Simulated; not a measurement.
# The antimonene bilayer (AB) under a gate

Aim: charge, voltage and capacitance of the antimonene bilayer (AB) in a field-effect set-up.

Program: an electronic-structure code. Level of theory: plane-wave DFT, PBE-D3(BJ), built-in PAW. Results are calculated unless marked as measured.

### Step 1. Set-up

The cell holds 4 atoms: 4 Sb. Its edges and angles: a = 4.120 Å, b = 4.120 Å, c = 43.600 Å, α = 90.0°, β = 90.0°, γ = 120.0°. Regions: layer 1: antimonene, 2 atoms (2 Sb); layer 2: antimonene, 2 atoms (2 Sb). Vacuum lies along c.

### Step 2. Relaxing the slab

The starting cell is a guess, so the in-plane lattice and the atoms are relaxed first, with the slab cut off from its images along the normal.

File input.yaml:

```yaml
crystal:
  lattice:
    - [4.12, 0.0, 0.0]
    - [-2.06, 3.5680246636, 0.0]
    - [0.0, 0.0, 43.5999999986]
  atoms:
    - { symbol: Sb, position: [0.6666666667, 0.3333333333, 0.4277522936] }
    - { symbol: Sb, position: [0.3333333333, 0.6666666667, 0.4655963303] }
    - { symbol: Sb, position: [0.0, 0.0, 0.5344036697] }
    - { symbol: Sb, position: [0.6666666667, 0.3333333333, 0.5722477064] }
  periodic: [true, true, false]
kpoints:
  mp_grid: { grid: [12, 12, 1] }
hamiltonian:
  xc: pbe
  dispersion: d3bj
scf:
  occupations: { method: fermi_dirac, width: 0.05 }
  convergence: { dr2_threshold: 1.0e-09 }
relax:
  f_tol: 0.004
  max_steps: 90
  cell: {}
output:
  write_potential: true
  write_density: true
  volumetric_format: npy
```

Run with:

```console
$ dft run input.yaml --threads 4 --pin off --max-ram 12288MiB --backend cpu --events-out ev --progress --plain --runs-dir out
```

Numbers of over 12 decimals in the logs are rounded to 6 here.

The program printed:

```text
Warning: relax.cell: scf.convergence.dr2_threshold = 1e-9 eV is looser than the 1.50551394521e-10 eV advised for a relaxation that steers and ends on the stress (1e-10 eV for each atom of the cell: 4, times the square of relax.cell.stress_2d_tol = 0.05 N/m over 16.3 Å (the atoms' height at the walk's start and 5 Å past either face), 3.067e-2 GPa, over a crystal's default 0.05). What an SCF threshold leaves in a stress goes as its square root, and in the free energy as the threshold itself, and one threshold admits the most on a small cell: [figures from the program's tests cut] Set scf.convergence.dr2_threshold to 1.50551394521e-10 eV or tighter. [rest of the remark cut]
Engine: dft, x86_64-unknown-linux-gnu
Pseudopotentials: kind: paw
Pseudopotential: Sb, paw, valence charge 15, recommended cutoff 420 eV (normal), Sb.paw
Functional definition: PBE
  parameter kappa = 0.804
  parameter beta = 0.066725
  exchange = pbe_x(kappa = kappa, mu = beta*pi^2/3)
  correlation = pbe_c(beta = beta)
Crystal: 4 atoms, lattice volume = 640.931 Å³
Basis set: ecut = 420 eV, 12397 PW (Γ), exchange–correlation on 60×60×600 points (8 copies of the dense FFT grid, shifted against one another)
Bands: 36, of which v1, the nominal top of the filled ones, is band 30 counted from 1 (29 counted from 0)
Symmetry: 12 space group operations
Space group: P-3m1 (ITA 164), of the structure as read, at distance tolerance 8.6e-5 Å
k-points: 19 of 144
Non-local potential: Sb, projectors of the file, l = 0: 2, l = 1: 2, l = 2: 2, l = 3: 2
PAW form: soft (Blöchl's): semilocal exchange-correlation on the pseudo side does not see the compensation charge
PAW one-centre angular grid: Sb, 590 points (default); XC on 64 Gauss nodes
Initial density: superposition of atomic densities (neutral atoms: chi_scale 0, normalization atom), corrected by the library's trained network
Initial wavefunctions: pseudopotential atomic-orbital guess
Functional: x = pbe(κ = 0.804, μ = 0.219515), c = pbe(β = 0.066725)
SCF iter   1: F=—  HF=-25938.927112 eV  |F-HF|=—  |Δ(HF+E_count)|=         —  Δρ=6.91e-4  dr2=3.01e-3  ethr=1.77e-3  ⟨swp⟩=15.4  Hψ=4365  notcnv=0
preconditioner: auto → Resta (q_TF=auto, 1.838 Å⁻¹)  ε∞=1.8  [insulator: Δε(μ)=0.423 eV  Ē_g=7.318 eV  σ=0.050 eV  W_gap=0.97  n_scr=66 (ndim 8)  ℏωp=6.6 eV  f_vac=0.759  D(μ)=0.06/eV (n_scr^D=0)  ε∞_Penn≈1.8  vacuum switching on, ρ_ref=3.9e-3 e/Å³]
SCF iter   2: F=—  HF=-25938.923667 eV  |F-HF|=—  |Δ(HF+E_count)|=   3.45e-3  Δρ=3.96e-4  dr2=1.85e-3  ethr=5.01e-6  ⟨swp⟩=4.4  Hψ=2149  notcnv=0  defer=7
SCF iter   3: F=—  HF=-25938.924400 eV  |F-HF|=—  |Δ(HF+E_count)|=   7.33e-4  Δρ=2.67e-4  dr2=3.30e-3  ethr=3.08e-6  ⟨swp⟩=3.3  Hψ=1379  notcnv=0  defer=7
SCF iter   4: F=—  HF=-25938.924304 eV  |F-HF|=—  |Δ(HF+E_count)|=   9.55e-5  Δρ=1.04e-4  dr2=1.49e-4  ethr=3.08e-6  ⟨swp⟩=2.3  Hψ=799  notcnv=0  defer=7
SCF iter   5: F=—  HF=-25938.924377 eV  |F-HF|=—  |Δ(HF+E_count)|=   7.23e-5  Δρ=3.23e-5  dr2=6.13e-6  ethr=2.49e-7  ⟨swp⟩=2.9  Hψ=945  notcnv=0  defer=7
SCF iter   6: F=—  HF=-25938.924390 eV  |F-HF|=—  |Δ(HF+E_count)|=   1.38e-5  Δρ=6.17e-6  dr2=4.38e-7  ethr=1.02e-8  ⟨swp⟩=3.8  Hψ=1492  notcnv=0  defer=7
SCF iter   7: F=—  HF=-25938.924368 eV  |F-HF|=—  |Δ(HF+E_count)|=   2.23e-5  Δρ=1.30e-6  dr2=1.04e-8  ethr=7.29e-10  ⟨swp⟩=3.5  Hψ=1313  notcnv=0  defer=7
SCF iter   8: F=—  HF=-25938.924368 eV  |F-HF|=—  |Δ(HF+E_count)|=   4.20e-8  Δρ=3.88e-7  dr2=1.04e-9  ethr=1.74e-11  ⟨swp⟩=3.0  Hψ=1407  notcnv=0  defer=7
SCF iter   9: F=-25938.924368 eV  HF=-25938.924368 eV  |F-HF|=2.18e-10  |Δ(HF+E_count)|=  2.91e-11  Δρ=8.56e-8  dr2=4.15e-11  ethr=1.67e-12  ⟨swp⟩=11.2  Hψ=4590  notcnv=0
SCF 1 converged in 9 iterations: F = -25938.924368 eV  dr2 = 4.15e-11
  greatest PAW one-centre occupation: 0.996 electrons in one spin orbital (limit 2), on the Sb atom at site 2 (counted from 0), in its partial waves of l = 2
relax step   1: F+E_penalty+E_count = -25938.92436825 eV  Δ(F+E_penalty+E_count) = +0.000e0 eV  max|allowed force component| = 2.557e-1 eV/Å  Δτ_max = 0.0000 Å  P = -0.430 N/m  Ω = 640.931 Å³  fix = [c, alpha, beta]  reactions: c -0.000 N/m  (9 SCF iters, accepted)
Crystal: 4 atoms, lattice volume = 640.989 Å³
Initial density: handed on by an earlier stage of this run
Initial wavefunctions: those handed on with the density
iter 1 solved again at ethr=8.75e-5 eV; its pass at ethr=3.10e-3 eV (dr2=5.25e-2 eV) is discarded
SCF iter   1: F=—  HF=-25938.979608 eV  |F-HF|=—  |Δ(HF+E_count)|=         —  Δρ=3.60e-3  dr2=5.32e-2  ethr=8.75e-5  ⟨swp⟩=2.3  Hψ=4413  notcnv=0
preconditioner: auto → LDOS  [insulator: Δε(μ)=0.220 eV  Ē_g=7.515 eV  σ=0.050 eV  W_gap=0.80  n_scr=66 (ndim 8)  ℏωp=6.6 eV  f_vac=0.768  D(μ)=0.40/eV (n_scr^D=4)  ε∞_Penn≈1.8  β→1.0]
SCF iter   2: F=—  HF=-25938.992181 eV  |F-HF|=—  |Δ(HF+E_count)|=   1.26e-2  Δρ=1.17e-3  dr2=1.05e-1  ethr=8.75e-5  ⟨swp⟩=3.8  Hψ=1400  notcnv=0
SCF iter   3: F=—  HF=-25938.986392 eV  |F-HF|=—  |Δ(HF+E_count)|=   5.79e-3  Δρ=1.07e-3  dr2=6.57e-2  ethr=8.75e-5  ⟨swp⟩=4.7  Hψ=1591  notcnv=0
SCF iter   4: F=—  HF=-25938.980054 eV  |F-HF|=—  |Δ(HF+E_count)|=   6.34e-3  Δρ=3.93e-4  dr2=9.45e-3  ethr=8.75e-5  ⟨swp⟩=2.0  Hψ=850  notcnv=0
SCF iter   5: F=—  HF=-25938.978855 eV  |F-HF|=—  |Δ(HF+E_count)|=   1.20e-3  Δρ=1.06e-4  dr2=6.80e-4  ethr=1.57e-5  ⟨swp⟩=2.2  Hψ=868  notcnv=0
SCF iter   6: F=—  HF=-25938.978769 eV  |F-HF|=—  |Δ(HF+E_count)|=   8.56e-5  Δρ=1.64e-5  dr2=1.34e-5  ethr=1.13e-6  ⟨swp⟩=2.4  Hψ=933  notcnv=0
SCF iter   7: F=—  HF=-25938.978772 eV  |F-HF|=—  |Δ(HF+E_count)|=   3.08e-6  Δρ=2.52e-6  dr2=1.33e-7  ethr=2.24e-8  ⟨swp⟩=3.2  Hψ=1284  notcnv=0
SCF iter   8: F=—  HF=-25938.978753 eV  |F-HF|=—  |Δ(HF+E_count)|=   1.94e-5  Δρ=7.18e-7  dr2=1.11e-8  ethr=2.22e-10  ⟨swp⟩=3.5  Hψ=1445  notcnv=0
SCF iter   9: F=-25938.978753 eV  HF=-25938.978753 eV  |F-HF|=1.62e-9  |Δ(HF+E_count)|=   7.06e-9  Δρ=1.71e-7  dr2=6.35e-10  ethr=1.67e-12  ⟨swp⟩=10.7  Hψ=5892  notcnv=0
SCF 2 converged in 9 iterations: F = -25938.978753 eV  dr2 = 6.35e-10
relax step   2: F+E_penalty+E_count = -25938.97875277 eV  Δ(F+E_penalty+E_count) = -5.438e-2 eV  max|allowed force component| = 3.368e-1 eV/Å  Δτ_max = 0.1922 Å  P = +0.899 N/m  Ω = 640.989 Å³  energy of the carried Pulay correction = -2.168e-6 eV  fix = [c, alpha, beta]  reactions: c +0.000 N/m  (9 SCF iters, accepted)
Crystal: 4 atoms, lattice volume = 644.360 Å³
Basis set: ecut = 420 eV, 12421 PW (Γ), exchange–correlation on 60×60×600 points (8 copies of the dense FFT grid, shifted against one another)
[...]
SCF iter   6: F=—  HF=-25939.022833 eV  |F-HF|=—  |Δ(HF+E_count)|=   2.13e-5  Δρ=1.44e-5  dr2=3.99e-6  ethr=3.40e-7  ⟨swp⟩=2.8  Hψ=911  notcnv=0
SCF iter   7: F=—  HF=-25939.022800 eV  |F-HF|=—  |Δ(HF+E_count)|=   3.27e-5  Δρ=2.66e-6  dr2=5.83e-8  ethr=6.65e-9  ⟨swp⟩=3.2  Hψ=1472  notcnv=0
SCF iter   8: F=—  HF=-25939.022800 eV  |F-HF|=—  |Δ(HF+E_count)|=   1.26e-7  Δρ=1.15e-6  dr2=1.38e-8  ethr=9.71e-11  ⟨swp⟩=3.2  Hψ=1462  notcnv=0
SCF iter   9: F=-25939.022800 eV  HF=-25939.022800 eV  |F-HF|=3.15e-9  |Δ(HF+E_count)|=   2.92e-9  Δρ=2.53e-7  dr2=5.39e-10  ethr=1.67e-12  ⟨swp⟩=11.5  Hψ=6009  notcnv=0
SCF 3 converged in 9 iterations: F = -25939.022800 eV  dr2 = 5.39e-10
relax step   3: F+E_penalty+E_count = -25939.02280045 eV  Δ(F+E_penalty+E_count) = -4.405e-2 eV  max|allowed force component| = 1.859e-1 eV/Å  Δτ_max = 0.1970 Å  P = +1.510 N/m  Ω = 644.360 Å³  energy of the carried Pulay correction = -1.288e-4 eV  fix = [c, alpha, beta]  reactions: c +0.000 N/m  (9 SCF iters, accepted)
[...]
relax step   4: F+E_penalty+E_count = -25939.03539065 eV  Δ(F+E_penalty+E_count) = -1.259e-2 eV  max|allowed force component| = 9.158e-3 eV/Å  Δτ_max = 0.0111 Å  P = +0.768 N/m  Ω = 650.633 Å³  energy of the carried Pulay correction = -3.627e-4 eV  fix = [c, alpha, beta]  reactions: c +0.000 N/m  (7 SCF iters, accepted)
[...]
relax step   5: F+E_penalty+E_count = -25939.04078818 eV  Δ(F+E_penalty+E_count) = -5.398e-3 eV  max|allowed force component| = 8.839e-2 eV/Å  Δτ_max = 0.0423 Å  P = +0.197 N/m  Ω = 663.371 Å³  energy of the carried Pulay correction = -8.307e-4 eV  fix = [c, alpha, beta]  reactions: c +0.000 N/m  (8 SCF iters, accepted)
[...]
relax step   6: F+E_penalty+E_count = -25939.04182818 eV  Δ(F+E_penalty+E_count) = -1.040e-3 eV  max|allowed force component| = 5.765e-3 eV/Å  Δτ_max = 0.0111 Å  P = -0.010 N/m  Ω = 663.960 Å³  energy of the carried Pulay correction = -8.521e-4 eV  fix = [c, alpha, beta]  reactions: c -0.000 N/m  (7 SCF iters, accepted)
[...]
relax step   7: F+E_penalty+E_count = -25939.04183513 eV  Δ(F+E_penalty+E_count) = -6.942e-6 eV  max|allowed force component| = 3.858e-3 eV/Å  Δτ_max = 0.0031 Å  P = -0.006 N/m  Ω = 663.775 Å³  energy of the carried Pulay correction = -8.454e-4 eV  fix = [c, alpha, beta]  reactions: c -0.000 N/m  (6 SCF iters, accepted)
Initial wavefunctions: pseudopotential atomic-orbital guess (no wavefunctions were taken with the density)
iter 1 solved again at ethr=1.42e-6 eV; its pass at ethr=3.10e-3 eV (dr2=8.53e-4 eV) is discarded
SCF iter   1: F=—  HF=-25939.042814 eV  |F-HF|=—  |Δ(HF+E_count)|=         —  Δρ=1.40e-5  dr2=1.93e-7  ethr=1.42e-6  ⟨swp⟩=4.7  Hψ=6684  notcnv=0
eigensolver tolerance schedule: the retry pair's looser diagonalisation over-reported the residual by 4420.88 of it (diagonalisation noise at an unbounded share of the residual, at the tolerance the schedule requests for it); recorded, not acted on — ethr = c·dr2/N_el stays at c = 1.0e-1
preconditioner: auto → LDOS  [insulator: Δε(μ)=0.196 eV  Ē_g=7.582 eV  σ=0.050 eV  W_gap=0.74  n_scr=78 (ndim 8)  ℏωp=6.4 eV  f_vac=0.777  D(μ)=0.51/eV (n_scr^D=4)  ε∞_Penn≈1.7  β→1.0]
SCF iter   2: F=—  HF=-25939.042627 eV  |F-HF|=—  |Δ(HF+E_count)|=   1.87e-4  Δρ=3.75e-6  dr2=7.81e-8  ethr=3.22e-10  ⟨swp⟩=5.2  Hψ=2209  notcnv=0
SCF iter   3: F=—  HF=-25939.042627 eV  |F-HF|=—  |Δ(HF+E_count)|=   8.06e-8  Δρ=7.64e-7  dr2=5.55e-9  ethr=1.30e-10  ⟨swp⟩=2.3  Hψ=1277  notcnv=0
SCF iter   4: F=—  HF=-25939.042627 eV  |F-HF|=—  |Δ(HF+E_count)|=   3.75e-8  Δρ=4.65e-7  dr2=1.51e-8  ethr=1.67e-12  ⟨swp⟩=18.1  Hψ=5823  notcnv=0
SCF iter   5: F=-25939.042627 eV  HF=-25939.042627 eV  |F-HF|=2.18e-10  |Δ(HF+E_count)|=   1.22e-9  Δρ=9.19e-8  dr2=5.74e-11  ethr=1.67e-12  ⟨swp⟩=8.8  Hψ=4452  notcnv=0
SCF 8 converged in 5 iterations: F = -25939.042627 eV  dr2 = 5.74e-11
relax step   8: F+E_penalty+E_count = -25939.04262670 eV  Δ(F+E_penalty+E_count) = -7.916e-4 eV  max|allowed force component| = 3.805e-3 eV/Å  Δτ_max = 0.0000 Å  P = -0.010 N/m  Ω = 663.775 Å³  fix = [c, alpha, beta]  reactions: c -0.000 N/m  stress off target by 1.02e-2 N/m on what of the cell is left free  SCF on the basis re-selected at this cell (its energy is not comparable with the rows above)  (5 SCF iters)
basis re-selected at this cell: Δ(F+E_penalty+E_count) = -7.916e-4 eV, ΔP = -0.004 N/m vs the last step (what re-selecting the basis moved, of the pressure what is left beyond the Pulay correction that the steps carried, after the strain that the cell walked since its last selection, with what the two solves' SCF thresholds leave and, on support functions, any second-order correction that the steps lacked; it is no m [...]
WARN: The output density's exchange-correlation potential varies sharply where the density is thin. Do not read a vacuum level from v_tot or v_xc, or from such a field of the output density. On a cell that repeats whose density bears no net charge and no dipole along the vacuum's axis use v_es (v_loc + v_h of the components); under efield.dipole_correction with no amplitude use v_es + v_field, which holds any externa [...]
SCF converged after 5 iterations
Free energy (F): -25939.042627 eV
Harris-Foulkes:  -25939.042627 eV  (|F-HF|=2.18e-10)
Internal energy: -25939.037955 eV  (E = F + TS)
E sigma→0 (E₀):  -25939.040291 eV
Entropy (-TS):   -0.004672 eV (-1.168 meV/atom)
Fermi energy:    -3.911568 eV
--- Per-component energies (eV) ---
  E_band       = -1521.684086
  E_kinetic    = 826.931601
  E_local      = -186617.500959  (includes V_loc(G=0)·N_el)
  E_nonlocal   = 1448.727727
  E_hartree    = 92590.560297
  E_xc         = -552.798644
  E_vxc        = -383.521212  (∫ρ·V_xc dr)
  E_paw        = -18301.219405  (= ΣΔE_a)
  E_vpaw       = -1977.441676  (= ΣTr[D̂ρ^β])
  E_aug_tail   = -0.000006  (compensation charges beyond the density's cutoff)
  E_ewald      = 84667.612868
  E_disp       = -1.351435  (pairwise vdW)
  E_smearing   = -0.004672  (= −TS)
  E_closure    = 0.000000  (closes the sum)
  Σ components = -25939.042627   (vs F -25939.042627, Δ=0.00e0)
--- Forces (eV/Å), atoms counted from 1 ---
  atom   1  Sb     0.00000000     0.00000000     0.00008847
  atom   2  Sb     0.00000000     0.00000000     0.00380475
  atom   3  Sb     0.00000000    -0.00000000    -0.00380475
  atom   4  Sb     0.00000000    -0.00000000    -0.00008847
  max |Σ_I F_I| component: 3.47e-18 eV/Å
--- 2D stress c σ (N/m, compression-positive) ---
       -0.010185       0.000000       0.000000
        0.000000      -0.010185       0.000000
        0.000000       0.000000       0.000000
  P = ½ c Tr σ = -0.0102 N/m
--- Band table (eV; the first three rows and the last of 19) ---
  k-point 0: bands = [... 26 lower, -5.3822, -5.0779, -5.0779, -4.3110, -3.7578, -2.9057, -2.9057, -2.0219, ... 2 higher]
  k-point 1: bands = [... 26 lower, -5.6193, -5.5543, -5.1429, -3.9940, -3.4559, -2.8617, -2.7580, -2.0461, ... 2 higher]
  k-point 2: bands = [... 26 lower, -6.0570, -5.6339, -5.3980, -4.6200, -3.1921, -2.4922, -2.4801, -1.7980, ... 2 higher]
  k-point 18: bands = [... 26 lower, -7.4250, -6.6507, -6.6507, -6.0734, -2.9168, -2.9168, -2.2244, -0.4466, ... 2 higher]
  the weakly bound empty levels are not read free of the cell's end (no_gap_told)
--- Relaxed structure (7 steps of the walk, 7 accepted, 1 SCFs on fresh bases) ---
  F+E_penalty+E_count = -25939.04262670 eV   max|allowed force component| = 3.805e-3 eV/Å   (the final SCF, on the basis selected at the relaxed cell)
  cell:  # Å, volume = 663.7750 Å³
    - [4.192778, 0.0, 0.0]
    - [-2.096389, 3.631052, 0.0]
    - [0.0, 0.0, 43.5999999986]
  atoms:
    - { symbol: Sb, position: [0.666667, 0.333333, 0.437077] }
    - { symbol: Sb, position: [0.333333, 0.666667, 0.473405] }
    - { symbol: Sb, position: [2.31296463409721e-18, 1.387778780943004e-17, 0.526595] }
    - { symbol: Sb, position: [0.666667, 0.333333, 0.562923] }
```

Elapsed: 32 s, on 4 threads of Intel Xeon 6975P-C (Granite Rapids), shared host; peak memory 1.3 GiB.

Relaxation path:

| step | energy less that of the first step (eV) | largest force component (eV/Å) | volume (Å³) |
| --- | --- | --- | --- |
| 1 | 0.0000 | 0.2557 | 640.93 |
| 2 | -0.0544 | 0.3368 | 640.99 |
| 3 | -0.0984 | 0.1859 | 644.36 |
| 4 | -0.1110 | 0.0092 | 650.63 |
| 5 | -0.1164 | 0.0884 | 663.37 |
| 6 | -0.1175 | 0.0058 | 663.96 |
| 7 | -0.1175 | 0.0039 | 663.77 |
| 8* | -0.1183 | 0.0038 | 663.77 |

Relaxation steps marked * repeat the geometry before them on a plane-wave basis chosen anew for their cell, so energy and pressure can jump there.

Forces are held to the 12 operations that the run works with; a distortion that breaks them can't arise in this run.

| cell as run | before | after | change |
| --- | --- | --- | --- |
| a (Å) | 4.120 | 4.193 | +1.8 % |
| b (Å) | 4.120 | 4.193 | +1.8 % |

The atoms that moved most (Å, along periodic axes as changes of fractional coordinates times the final cell, across vacuum about the mean position):

| atom | dx | dy | dz | length |
| --- | --- | --- | --- | --- |
| Sb4 | 0.000 | 0.000 | -0.407 | 0.407 |
| Sb1 | 0.000 | 0.000 | 0.407 | 0.407 |
| Sb2 | 0.000 | 0.000 | 0.340 | 0.340 |
| Sb3 | 0.000 | 0.000 | -0.340 | 0.340 |

Final coordinates:

```cif
data_structure
_symmetry_space_group_name_H-M 'P 1'
_symmetry_Int_Tables_number 1
_cell_length_a 4.1928
_cell_length_b 4.1928
_cell_length_c 43.6000
_cell_angle_alpha 90.000
_cell_angle_beta 90.000
_cell_angle_gamma 120.000
_cell_volume 663.77
loop_
_atom_site_label
_atom_site_type_symbol
_atom_site_fract_x
_atom_site_fract_y
_atom_site_fract_z
_atom_site_occupancy
Sb1 Sb 0.66667 0.33333 0.43708 1
Sb2 Sb 0.33333 0.66667 0.47341 1
Sb3 Sb 0.00000 0.00000 0.52659 1
Sb4 Sb 0.66667 0.33333 0.56292 1
```

Numbers from this step:

```yaml
energy_at_zero_smearing: -25939.0403 eV
```

The lattice constant a goes from 4.120 to 4.193 Å.

(Continued in part 2 of 4.)

[Logs are printed without paths, hosts, clocks, repeated set-up lines and the standing remarks that a program may print on its own settings, such as how far it seeks lower states.]

[Hosts, paths, dates, database ids (printed as entryN), source tags and the programs' standing remarks are cut or masked in the printed files.]

[Maps of the electrostatic potential energy from the program leave out the sawtooth potential of an applied field or a dipole correction, so their vacuum need not be flat; planar profiles and work functions include it.]
